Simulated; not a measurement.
# ZrC/MoSe2/ZrC: predicting the conductance of a thicker barrier

How it was computed: unnamed code, plane waves with PAW datasets, PBE. Interfaces are relaxed in a short slab (with D3(BJ) where the barrier is layered), set between ideal electrode layers that go on as semi-infinite leads, and the zero-bias conductance G at 300 K comes from T(E) on a typed mesh. The error is the largest of the program's estimates from energy step, mesh, the leads' potential steps and neutrality; its separate bound for narrow resonances between the energies solved isn't counted and can be far larger. The lower electrode is ZrC (rock salt 111), the upper ZrC (rock salt 111) and the barrier MoSe2 (3R layers), on a net of side 3.33 Å; d is the distance between the electrodes' last planes.

Runs in hand:

```
planes in the barrier  d (Å)  G (S/m²)  error (%)  lead step (meV)
                    3   8.90   6.17e13         44                6
                    6  15.18   1.65e13         50                5
```

Task: A further run has 9 planes, d = 21.46 Å. Fit G ∝ exp(−βd) to the rows shown and predict its conductance.

A: Through two points, β = ln(6.17e13 / 1.65e13) / (15.18 − 8.90) = 1.32 / 6.28 = 0.210 Å⁻¹. From the last point shown, G = 1.65e13 × exp(−0.210 × 6.28) = 4.43e12 S/m².

What the calculation gave: The run gave 9.54e11 S/m², with an error estimate of 70 % and a lead step of 8 meV. The prediction is 4.65 times that, too high by a factor of 4.6. Step by step the slopes are 0.21 and 0.45 Å⁻¹, rising with thickness. How much of this is a real bend and how much error of the rows wasn't traced.

Caveats: The interfaces are ideal, one cell wide, strained to a common net and relaxed from one registry with their symmetry kept. PBE's gaps are too small, so true decay constants are likely larger where the Fermi level lies deep in a gap. No spin-orbit coupling, phonons, disorder or image charges enter. The rows shown are chosen by tests on error estimates (under 100 to 120 %), lead steps (under 150 meV, though the program warns over 25), intact interfaces and, for fits, a steady trend in the rows shown; the data set holds 414 series of this kind, and not all pass.

Measured cost of this study's runs, whether or not they are used above (cutoff 420 eV), all on 4 threads of Arm Neoverse V1, shared host:

| run | level | formula | atoms | k-mesh | wall time |
| --- | --- | --- | --- | --- | --- |
| cell relaxation | PBE+D3(BJ) | ZrC | 6 | 12×12×4 | 11 s |
| relaxation of atoms | PBE+D3(BJ) | Zr2MoC2Se2 | 14 | 8×8×1 | 63 s |
| SCF and transmission | PBE | Zr16MoC14Se2 | 33 | 12×12×1 | 3.6 min |
| SCF and transmission | PBE | Zr8MoC7Se2 | 36 | 12×12×1 | 4.5 min |
| SCF and transmission | PBE | Zr16Mo3C14Se6 | 39 | 12×12×1 | 6.3 min |

[Logs are printed without paths, hosts, clocks, repeated set-up lines and the standing remarks that a program may print on its own settings, such as how far it seeks lower states.]
